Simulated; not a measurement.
# Optical response of SiSO (model structure)

What colour and refractive index does SiSO (model structure) have at this level of theory? The structure is a model built here, which may or may not match a known phase. It was built so: All C replaced by Si in the R3m structure of CSO.

Program: an electronic-structure code. Level of theory: DFT, PBE, plane-wave PAW, default files, scalar-relativistic, independent-particle optical response without local fields. Results are calculated unless marked as measured.

## Step 1: Set-up

It takes space group R3m (No. 160, trigonal). The conventional cell has a = 7.428 Å, b = 7.428 Å, c = 6.845 Å, α = 90.00°, β = 90.00°, γ = 120.00°. Nearest to S lie 1 Si at 1.76 Å. Nearest to Si lie 1 O at 1.33 Å and 1 S at 1.76 Å. O has 1 Si at 1.33 Å nearest. All C replaced by Si in the R3m structure of CSO. Farther neighbours and most contacts between anions are not listed.

Structure file:

```cif
data_structure
_symmetry_space_group_name_H-M 'P 1'
_symmetry_Int_Tables_number 1
_cell_length_a 4.8578
_cell_length_b 4.8578
_cell_length_c 4.8578
_cell_angle_alpha 99.736
_cell_angle_beta 99.736
_cell_angle_gamma 99.736
_cell_volume 109.03
loop_
_atom_site_label
_atom_site_type_symbol
_atom_site_fract_x
_atom_site_fract_y
_atom_site_fract_z
_atom_site_occupancy
S1 S 0.54100 0.54100 0.54100 1
Si2 Si 0.79770 0.79770 0.79770 1
O3 O 0.99149 0.99149 0.99149 1
```

## Step 2: Relaxation

The structure was built or cut out here, so it is relaxed before any spectrum is computed.

This step: DFT, PBE, plane-wave PAW, default files, scalar-relativistic, relaxation.

input.yaml

```yaml
crystal:
  lattice:
    - [3.71407265, 2.14432084, 2.28157977]
    - [-3.71407265, 2.14432084, 2.28157977]
    - [0.0, -4.28864168, 2.28157977]
  atoms:
    - { symbol: S, position: [0.541004, 0.541004, 0.541004] }
    - { symbol: Si, position: [0.797703, 0.797703, 0.797703] }
    - { symbol: O, position: [0.991493, 0.991493, 0.991493] }
kpoints:
  mp_grid: { grid: [5, 5, 5] }
scf:
  occupations: { method: fermi_dirac, width: 0.05 }
hamiltonian:
  xc: pbe
  pseudopotentials: { kind: paw }
output:
  forces: true
  stress: true
relax:
  f_tol: 0.02
  max_steps: 50
  cell: {}
```

The run is started by

```sh
$ dft run input.yaml --threads 2 --pin off --max-ram 5120MiB --backend cpu --events-out ev --progress --plain --runs-dir out
```

Numbers of over 12 decimals in the logs are rounded to 6 here.

Output:

```text
Engine: dft, aarch64-unknown-linux-gnu
Pseudopotentials: kind: paw
Pseudopotential: S, paw, valence charge 6, recommended cutoff 420 eV (normal), S.paw
Pseudopotential: Si, paw, valence charge 4, recommended cutoff 420 eV (normal), Si.paw
Pseudopotential: O, paw, valence charge 6, recommended cutoff 420 eV (normal), O.paw
Functional definition: PBE
  parameter kappa = 0.804
  parameter beta = 0.066725
  exchange = pbe_x(kappa = kappa, mu = beta*pi^2/3)
  correlation = pbe_c(beta = beta)
Crystal: 3 atoms, lattice volume = 109.025 Å³
Basis set: ecut = 420 eV, 2113 PW (Γ), exchange–correlation on 72×72×72 points (8 copies of the dense FFT grid, shifted against one another)
Bands: 12, of which v1, the nominal top of the filled ones, is band 8 counted from 1 (7 counted from 0)
Symmetry: 6 space group operations
Space group: R3m (ITA 160), of the structure as read, at distance tolerance 4.8e-5 Å
k-points: 19 of 125 (time reversal used)
Non-local potential: S, projectors of the file, l = 0: 2, l = 1: 2, l = 2: 2
Non-local potential: Si, projectors of the file, l = 0: 2, l = 1: 2, l = 2: 2
Non-local potential: O, projectors of the file, l = 0: 2, l = 1: 2, l = 2: 1
PAW form: soft (Blöchl's): semilocal exchange-correlation on the pseudo side does not see the compensation charge
PAW one-centre angular grid: S, 110 points (default); XC on 64 Gauss nodes
PAW one-centre angular grid: Si, 110 points (default); XC on 64 Gauss nodes
PAW one-centre angular grid: O, 110 points (default); XC on 64 Gauss nodes
Initial density: superposition of atomic densities (neutral atoms: chi_scale 0, normalization atom), corrected by the library's trained network
Initial wavefunctions: pseudopotential atomic-orbital guess
Functional: x = pbe(κ = 0.804, μ = 0.219515), c = pbe(β = 0.066725)
SCF iter   1: F=—  HF=-2101.908675 eV  |F-HF|=—  |Δ(HF+E_count)|=         —  Δρ=6.86e-3  dr2=3.70e-2  ethr=1.77e-3  ⟨swp⟩=7.3  Hψ=1958  notcnv=0
preconditioner: auto → none  [insulator: Δε(μ)=3.640 eV  Ē_g=9.574 eV  σ=0.050 eV  W_gap=1.00  n_scr=12 (ndim 8)  ℏωp=13.3 eV  f_vac=0.276  D(μ)=0.00/eV (n_scr^D=0)  ε∞_Penn≈2.9]
SCF iter   2: F=—  HF=-2101.900808 eV  |F-HF|=—  |Δ(HF+E_count)|=   7.87e-3  Δρ=4.29e-3  dr2=1.23e-2  ethr=2.31e-4  ⟨swp⟩=2.6  Hψ=623  notcnv=0
SCF iter   3: F=—  HF=-2101.899246 eV  |F-HF|=—  |Δ(HF+E_count)|=   1.56e-3  Δρ=2.04e-3  dr2=3.39e-3  ethr=7.70e-5  ⟨swp⟩=2.0  Hψ=455  notcnv=0
SCF iter   4: F=—  HF=-2101.899413 eV  |F-HF|=—  |Δ(HF+E_count)|=   1.67e-4  Δρ=8.44e-4  dr2=7.68e-4  ethr=2.12e-5  ⟨swp⟩=2.0  Hψ=324  notcnv=0
SCF iter   5: F=—  HF=-2101.899459 eV  |F-HF|=—  |Δ(HF+E_count)|=   4.55e-5  Δρ=2.14e-4  dr2=2.92e-5  ethr=4.80e-6  ⟨swp⟩=2.0  Hψ=357  notcnv=0
SCF iter   6: F=—  HF=-2101.899475 eV  |F-HF|=—  |Δ(HF+E_count)|=   1.66e-5  Δρ=4.77e-5  dr2=1.38e-6  ethr=1.83e-7  ⟨swp⟩=2.4  Hψ=380  notcnv=0
SCF iter   7: F=-2101.899477 eV  HF=-2101.899477 eV  |F-HF|=9.54e-8  |Δ(HF+E_count)|=   2.13e-6  Δρ=1.18e-5  dr2=7.67e-8  ethr=6.25e-10  ⟨swp⟩=4.0  Hψ=1065  notcnv=0
SCF 1 converged in 7 iterations: F = -2101.899477 eV  dr2 = 7.67e-8
  greatest PAW one-centre occupation: 0.893 electrons in one spin orbital (limit 2), on the O atom at site 2 (counted from 0), in its partial waves of l = 0
relax step   1: F+E_penalty+E_count = -2101.89947746 eV  Δ(F+E_penalty+E_count) = +0.000e0 eV  max|allowed force component| = 1.950e1 eV/Å  Δτ_max = 0.0000 Å  P = +19.303 GPa  Ω = 109.025 Å³  (7 SCF iters, dr2 threshold 1.00e-7 eV, accepted)
Crystal: 3 atoms, lattice volume = 106.246 Å³
Basis set: ecut = 420 eV, 2095 PW (Γ), exchange–correlation on 72×72×72 points (8 copies of the dense FFT grid, shifted against one another)
Initial density: handed on by an earlier stage of this run
Initial wavefunctions: those handed on with the density
iter 1 solved again at ethr=2.78e-3 eV; its pass at ethr=3.10e-3 eV (dr2=4.45e-1 eV) is discarded
SCF iter   1: F=—  HF=-2103.967298 eV  |F-HF|=—  |Δ(HF+E_count)|=         —  Δρ=1.92e-2  dr2=4.45e-1  ethr=2.78e-3  ⟨swp⟩=1.0  Hψ=1966  notcnv=0
preconditioner: auto → none  [insulator: Δε(μ)=2.934 eV  Ē_g=8.743 eV  σ=0.050 eV  W_gap=1.00  n_scr=12 (ndim 8)  ℏωp=13.5 eV  f_vac=0.224  D(μ)=0.00/eV (n_scr^D=0)  ε∞_Penn≈3.4]
SCF iter   2: F=—  HF=-2103.875773 eV  |F-HF|=—  |Δ(HF+E_count)|=   9.15e-2  Δρ=1.31e-2  dr2=2.23e-1  ethr=2.78e-3  ⟨swp⟩=3.0  Hψ=490  notcnv=0
SCF iter   3: F=—  HF=-2103.831499 eV  |F-HF|=—  |Δ(HF+E_count)|=   4.43e-2  Δρ=5.41e-3  dr2=2.57e-2  ethr=1.39e-3  ⟨swp⟩=3.9  Hψ=645  notcnv=0
SCF iter   4: F=—  HF=-2103.826405 eV  |F-HF|=—  |Δ(HF+E_count)|=   5.09e-3  Δρ=1.93e-3  dr2=2.90e-3  ethr=1.61e-4  ⟨swp⟩=2.3  Hψ=404  notcnv=0
SCF iter   5: F=—  HF=-2103.825868 eV  |F-HF|=—  |Δ(HF+E_count)|=   5.37e-4  Δρ=6.29e-4  dr2=2.07e-4  ethr=1.81e-5  ⟨swp⟩=2.3  Hψ=390  notcnv=0
SCF iter   6: F=—  HF=-2103.825873 eV  |F-HF|=—  |Δ(HF+E_count)|=   4.84e-6  Δρ=1.95e-4  dr2=1.38e-5  ethr=1.29e-6  ⟨swp⟩=2.0  Hψ=379  notcnv=0
SCF iter   7: F=-2103.825880 eV  HF=-2103.825880 eV  |F-HF|=1.97e-7  |Δ(HF+E_count)|=   6.62e-6  Δρ=2.72e-5  dr2=2.17e-7  ethr=1.87e-9  ⟨swp⟩=3.7  Hψ=1028  notcnv=0
SCF 2 converged in 7 iterations: F = -2103.825880 eV  dr2 = 2.17e-7
  greatest PAW one-centre occupation: 0.885 electrons in one spin orbital (limit 2), on the O atom at site 2 (counted from 0), in its partial waves of l = 0
relax step   2: F+E_penalty+E_count = -2103.82588001 eV  Δ(F+E_penalty+E_count) = -1.926e0 eV  max|allowed force component| = 7.034e0 eV/Å  Δτ_max = 0.1445 Å  P = +5.410 GPa  Ω = 106.246 Å³  energy of the carried Pulay correction = +1.887e-3 eV  (7 SCF iters, dr2 threshold 3.00e-7 eV, accepted)
Crystal: 3 atoms, lattice volume = 106.410 Å³
Basis set: ecut = 420 eV, 2035 PW (Γ), exchange–correlation on 72×72×72 points (8 copies of the dense FFT grid, shifted against one another)
iter 1 solved again at ethr=8.26e-4 eV; its pass at ethr=3.10e-3 eV (dr2=1.32e-1 eV) is discarded
SCF iter   1: F=—  HF=-2104.142340 eV  |F-HF|=—  |Δ(HF+E_count)|=         —  Δρ=1.24e-2  dr2=1.32e-1  ethr=8.26e-4  ⟨swp⟩=1.2  Hψ=1932  notcnv=0
preconditioner: auto → none  [insulator: Δε(μ)=2.581 eV  Ē_g=8.498 eV  σ=0.050 eV  W_gap=1.00  n_scr=12 (ndim 8)  ℏωp=13.5 eV  f_vac=0.202  D(μ)=0.00/eV (n_scr^D=0)  ε∞_Penn≈3.5]
SCF iter   2: F=—  HF=-2104.141304 eV  |F-HF|=—  |Δ(HF+E_count)|=   1.04e-3  Δρ=1.19e-2  dr2=1.49e-1  ethr=8.25e-4  ⟨swp⟩=3.0  Hψ=513  notcnv=0
SCF iter   3: F=—  HF=-2104.110507 eV  |F-HF|=—  |Δ(HF+E_count)|=   3.08e-2  Δρ=2.74e-3  dr2=3.60e-3  ethr=8.25e-4  ⟨swp⟩=2.8  Hψ=584  notcnv=0
[...]
relax step  15: F+E_penalty+E_count = -2104.47856370 eV  Δ(F+E_penalty+E_count) = +9.028e-2 eV  max|allowed force component| = 2.072e0 eV/Å  Δτ_max = 0.0060 Å  P = -7.921 GPa  Ω = 44.203 Å³  energy of the carried Pulay correction = +6.161e-2 eV  (6 SCF iters, dr2 threshold 3.00e-7 eV, rejected (line search))
relax step  16: F+E_penalty+E_count = -2104.61764839 eV  Δ(F+E_penalty+E_count) = -4.880e-2 eV  max|allowed force component| = 3.305e-1 eV/Å  Δτ_max = 0.0302 Å  P = +0.244 GPa  Ω = 39.852 Å³  energy of the carried Pulay correction = +6.749e-2 eV  (8 SCF iters, accepted)
relax step  17: F+E_penalty+E_count = -2104.58412478 eV  Δ(F+E_penalty+E_count) = +3.352e-2 eV  max|allowed force component| = 1.387e0 eV/Å  Δτ_max = 0.0975 Å  P = +4.910 GPa  Ω = 41.271 Å³  energy of the carried Pulay correction = +6.554e-2 eV  (6 SCF iters, dr2 threshold 3.00e-7 eV, rejected (line search))
relax step  18: F+E_penalty+E_count = -2104.62821883 eV  Δ(F+E_penalty+E_count) = -1.057e-2 eV  max|allowed force component| = 1.551e-1 eV/Å  Δτ_max = 0.0392 Å  P = -0.127 GPa  Ω = 40.753 Å³  energy of the carried Pulay correction = +6.625e-2 eV  (7 SCF iters, accepted)
relax step  19: F+E_penalty+E_count = -2104.63203540 eV  Δ(F+E_penalty+E_count) = -3.817e-3 eV  max|allowed force component| = 6.734e-2 eV/Å  Δτ_max = 0.0169 Å  P = +0.176 GPa  Ω = 40.683 Å³  energy of the carried Pulay correction = +6.635e-2 eV  (6 SCF iters, dr2 threshold 3.00e-7 eV, accepted)
relax step  20: F+E_penalty+E_count = -2104.63260439 eV  Δ(F+E_penalty+E_count) = -5.690e-4 eV  max|allowed force component| = 2.228e-2 eV/Å  Δτ_max = 0.0124 Å  P = +0.116 GPa  Ω = 40.825 Å³  energy of the carried Pulay correction = +6.615e-2 eV  (6 SCF iters, dr2 threshold 3.00e-7 eV, accepted)
relax step  21: F+E_penalty+E_count = -2104.63257680 eV  Δ(F+E_penalty+E_count) = +2.759e-5 eV  max|allowed force component| = 4.432e-3 eV/Å  Δτ_max = 0.0003 Å  P = -0.021 GPa  Ω = 40.856 Å³  energy of the carried Pulay correction = +6.611e-2 eV  (6 SCF iters, dr2 threshold 1.33e-7 eV, accepted)
relax step  22: F+E_penalty+E_count = -2104.62695039 eV  Δ(F+E_penalty+E_count) = +5.626e-3 eV  max|allowed force component| = 3.942e-3 eV/Å  Δτ_max = 0.0000 Å  P = -0.203 GPa  Ω = 40.856 Å³  stress off target by 2.37e-1 GPa  SCF on the basis re-selected at this cell (its energy is not comparable with the rows above)  (6 SCF iters)
relax step  23: F+E_penalty+E_count = -2104.62737270 eV  Δ(F+E_penalty+E_count) = -4.223e-4 eV  max|allowed force component| = 3.633e-3 eV/Å  Δτ_max = 0.0004 Å  P = +0.022 GPa  Ω = 40.699 Å³  energy of the carried Pulay correction = +3.160e-4 eV  (6 SCF iters, dr2 threshold 1.40e-7 eV, accepted)
iter 1 solved again at ethr=7.33e-7 eV; its pass at ethr=3.10e-3 eV (dr2=1.17e-4 eV) is discarded
SCF iter   1: F=—  HF=-2104.626922 eV  |F-HF|=—  |Δ(HF+E_count)|=         —  Δρ=2.22e-5  dr2=3.10e-8  ethr=7.33e-7  ⟨swp⟩=3.2  Hψ=2255  notcnv=0
eigensolver tolerance schedule: the retry pair's looser diagonalisation over-reported the residual by 3784.56 of it (diagonalisation noise at 8.58 of the residual, at the tolerance the schedule requests for it); recorded, not acted on — ethr = c·dr2/N_el stays at c = 1.0e-1
preconditioner: auto → none  [insulator: Δε(μ)=1.172 eV  Ē_g=11.668 eV  σ=0.050 eV  W_gap=1.00  n_scr=6 (ndim 8)  ℏωp=23.3 eV  f_vac=0.000  D(μ)=0.00/eV (n_scr^D=0)  ε∞_Penn≈5.0]
SCF iter   2: F=—  HF=-2104.627110 eV  |F-HF|=—  |Δ(HF+E_count)|=   1.88e-4  Δρ=1.04e-5  dr2=5.49e-9  ethr=1.94e-10  ⟨swp⟩=2.6  Hψ=426  notcnv=0
SCF iter   3: F=—  HF=-2104.627110 eV  |F-HF|=—  |Δ(HF+E_count)|=   1.73e-8  Δρ=1.88e-6  dr2=2.59e-10  ethr=3.43e-11  ⟨swp⟩=2.0  Hψ=380  notcnv=0
iter 4 did not close the SCF: its close was put off for the readings that it lacked (scf_convergence_deferred on its scf_iter line)
SCF iter   4: F=-2104.627110 eV  HF=-2104.627110 eV  |F-HF|=1.23e-11  |Δ(HF+E_count)|=  7.13e-10  Δρ=2.90e-7  dr2=1.24e-11  ethr=1.62e-12  ⟨swp⟩=2.0  Hψ=379  notcnv=0
iter 5 did not close the SCF: its close was put off for the readings that it lacked (scf_convergence_deferred on its scf_iter line)
SCF iter   5: F=-2104.627110 eV  HF=-2104.627110 eV  |F-HF|=4.55e-13  |Δ(HF+E_count)|=  1.68e-11  Δρ=5.35e-8  dr2=6.23e-13  ethr=1.00e-12  ⟨swp⟩=1.0  Hψ=228  notcnv=0
iter 6 did not close the SCF: its close was put off for the readings that it lacked (scf_convergence_deferred on its scf_iter line)
SCF iter   6: F=-2104.627110 eV  HF=-2104.627110 eV  |F-HF|=0.00e0  |Δ(HF+E_count)|=  4.55e-13  Δρ=1.07e-8  dr2=4.38e-14  ethr=1.00e-12  ⟨swp⟩=1.0  Hψ=228  notcnv=0
iter 7 did not close the SCF: its close was put off for the readings that it lacked (scf_convergence_deferred on its scf_iter line)
SCF iter   7: F=-2104.627110 eV  HF=-2104.627110 eV  |F-HF|=0.00e0  |Δ(HF+E_count)|=  4.55e-13  Δρ=2.01e-9  dr2=7.59e-16  ethr=1.00e-12  ⟨swp⟩=1.0  Hψ=228  notcnv=0
SCF iter   8: F=-2104.627110 eV  HF=-2104.627110 eV  |F-HF|=9.09e-13  |Δ(HF+E_count)|=  4.55e-13  Δρ=3.22e-10  dr2=2.72e-17  ethr=1.00e-12  ⟨swp⟩=2.2  Hψ=669  notcnv=0
SCF 24 converged in 8 iterations: F = -2104.627110 eV  dr2 = 2.72e-17
relax step  24: F+E_penalty+E_count = -2104.62710993 eV  Δ(F+E_penalty+E_count) = +2.628e-4 eV  max|allowed force component| = 3.571e-3 eV/Å  Δτ_max = 0.0000 Å  P = +0.009 GPa  Ω = 40.699 Å³  stress off target by 1.28e-2 GPa  SCF on the basis re-selected at this cell (its energy is not comparable with the rows above)  (8 SCF iters)
basis re-selected at this cell: Δ(F+E_penalty+E_count) = +2.628e-4 eV, ΔP = -0.013 GPa vs the last step (what re-selecting the basis moved, of the pressure what is left beyond the Pulay correction that the steps carried, after the strain that the cell walked since its last selection, with what the two solves' SCF thresholds leave and, on support functions, any second-order correction that the steps lacked; it is no m [...]
SCF converged after 8 iterations
Free energy (F): -2104.627110 eV
Harris-Foulkes:  -2104.627110 eV  (|F-HF|=9.09e-13)
Internal energy: -2104.627109 eV  (E = F + TS)
E sigma→0 (E₀):  -2104.627110 eV
Entropy (-TS):   -0.000001 eV (-0.000 meV/atom)
Fermi energy:    8.039759 eV
--- Per-component energies (eV) ---
  E_band       = 14.184938
  E_kinetic    = 324.763235
  E_local      = -479.045247  (includes V_loc(G=0)·N_el)
  E_nonlocal   = 100.385013
  E_hartree    = 169.846570
  E_xc         = -226.297997
  E_vxc        = -228.791234  (∫ρ·V_xc dr)
  E_paw        = -1270.673153  (= ΣΔE_a)
  E_vpaw       = -42.822427  (= ΣTr[D̂ρ^β])
  E_aug_tail   = 0.002456  (compensation charges beyond the density's cutoff)
  E_ewald      = -723.607987
  E_smearing   = -0.000001  (= −TS)
  E_closure    = 0.000000  (closes the sum)
  Σ components = -2104.627110   (vs F -2104.627110, Δ=0.00e0)
--- Forces (eV/Å), atoms counted from 1 ---
  atom   1  S      0.00000000    -0.00000000     0.00281772
  atom   2  Si    -0.00000000     0.00000000    -0.00357080
  atom   3  O      0.00000000     0.00000000     0.00075352
  max |Σ_I F_I| component: 4.39e-7 eV/Å
--- Stress (GPa, compression-positive) ---
        0.012832      -0.000000      -0.000000
       -0.000000       0.012832      -0.000000
       -0.000000      -0.000000       0.001917
  P = ⅓ Tr σ = 0.0092 GPa (0.092 kbar)
--- Relaxed structure (22 steps of the walk, 19 accepted, 2 SCFs on fresh bases) ---
  F+E_penalty+E_count = -2104.62710993 eV   max|allowed force component| = 3.571e-3 eV/Å   (the final SCF, on the basis selected at the relaxed cell)
  cell:  # Å, volume = 40.6989 Å³
    - [2.203481, 1.272180, 2.419766]
    - [-2.203481, 1.272180, 2.419766]
    - [1.291027244092423e-16, -2.544361, 2.419766]
  atoms:
    - { symbol: S, position: [0.499901, 0.499901, 0.499901] }
    - { symbol: Si, position: [0.805225, 0.805225, 0.805225] }
    - { symbol: O, position: [1.025074, 1.025074, 1.025074] }
```

Wall time 32 s (2 threads of Arm Neoverse V1, shared host); peak memory 0.37 GiB.

The steps of the relaxation (22 of 24):

| step | energy less that of the first step (eV) | largest force component (eV/Å) | pressure (GPa) | volume (Å³) |
| --- | --- | --- | --- | --- |
| 1 | 0.0000 | 19.4996 | 19.30 | 109.03 |
| 2 | -1.9264 | 7.0342 | 5.41 | 106.25 |
| 3 | -2.2100 | 2.5131 | 1.18 | 106.41 |
| 4 | -2.2776 | 0.4935 | -0.23 | 100.72 |
| 5 | -2.3107 | 0.4267 | -0.84 | 92.94 |
| 6 | -2.3631 | 0.9151 | -1.12 | 81.38 |
| 8 | -2.4808 | 0.8413 | -0.55 | 62.02 |
| 9 | -2.5314 | 0.2712 | -1.06 | 54.37 |
| 10 | -2.4586 | 2.2746 | 7.55 | 47.36 |
| 11 | -2.5576 | 0.0541 | -0.29 | 51.35 |
| 12 | -2.5854 | 0.5640 | -0.74 | 48.21 |
| 13 | -2.6442 | 0.8024 | 2.45 | 43.61 |
| 14 | -2.6694 | 1.1280 | 3.26 | 37.77 |
| 15 | -2.5791 | 2.0718 | -7.92 | 44.20 |
| 16 | -2.7182 | 0.3305 | 0.24 | 39.85 |
| 17 | -2.6846 | 1.3865 | 4.91 | 41.27 |
| 19 | -2.7326 | 0.0673 | 0.18 | 40.68 |
| 20 | -2.7331 | 0.0223 | 0.12 | 40.83 |
| 21 | -2.7331 | 0.0044 | -0.02 | 40.86 |
| 22* | -2.7275 | 0.0039 | -0.20 | 40.86 |
| 23 | -2.7279 | 0.0036 | 0.02 | 40.70 |
| 24* | -2.7276 | 0.0036 | 0.01 | 40.70 |

Relaxation steps marked * repeat the geometry before them on a plane-wave basis chosen anew for their cell, so energy and pressure can jump there. Other such steps can lie between the rows shown. Relaxation steps 10, 15, 17 were tried and not accepted.

Forces are held to the 6 operations that the run works with; a distortion that breaks them can't arise in this run.

| cell as run | before | after | change |
| --- | --- | --- | --- |
| a (Å) | 4.858 | 3.511 | -27.7 % |
| b (Å) | 4.858 | 3.511 | -27.7 % |
| c (Å) | 4.858 | 3.511 | -27.7 % |
| α (°) | 99.74 | 77.74 | -22.1 % |
| β (°) | 99.74 | 77.74 | -22.1 % |
| γ (°) | 99.74 | 77.74 | -22.1 % |
| volume (Å³/atom) | 36.34 | 13.57 | -62.7 % |

The atoms that moved most (Å, as changes of fractional coordinates times the final cell):

| atom | dx | dy | dz | length |
| --- | --- | --- | --- | --- |
| S1 | 0.000 | 0.000 | -0.298 | 0.298 |
| O3 | 0.000 | 0.000 | 0.244 | 0.244 |
| Si2 | 0.000 | 0.000 | 0.055 | 0.055 |

The relaxed structure:

```cif
data_structure
_symmetry_space_group_name_H-M 'P 1'
_symmetry_Int_Tables_number 1
_cell_length_a 3.5113
_cell_length_b 3.5113
_cell_length_c 3.5113
_cell_angle_alpha 77.738
_cell_angle_beta 77.738
_cell_angle_gamma 77.738
_cell_volume 40.70
loop_
_atom_site_label
_atom_site_type_symbol
_atom_site_fract_x
_atom_site_fract_y
_atom_site_fract_z
_atom_site_occupancy
S1 S 0.49990 0.49990 0.49990 1
Si2 Si 0.80523 0.80523 0.80523 1
O3 O 0.02507 0.02507 0.02507 1
```

The relaxation ends with a largest force component of 0.0036 eV/Å and a pressure of 0.01 GPa.

(Continued in part 2 of 3.)

[Logs are printed without paths, hosts, clocks, repeated set-up lines and the standing remarks that a program may print on its own settings, such as how far it seeks lower states.]

[Hosts, paths, dates, database ids (printed as entryN), source tags and the programs' standing remarks are cut or masked in the printed files.]
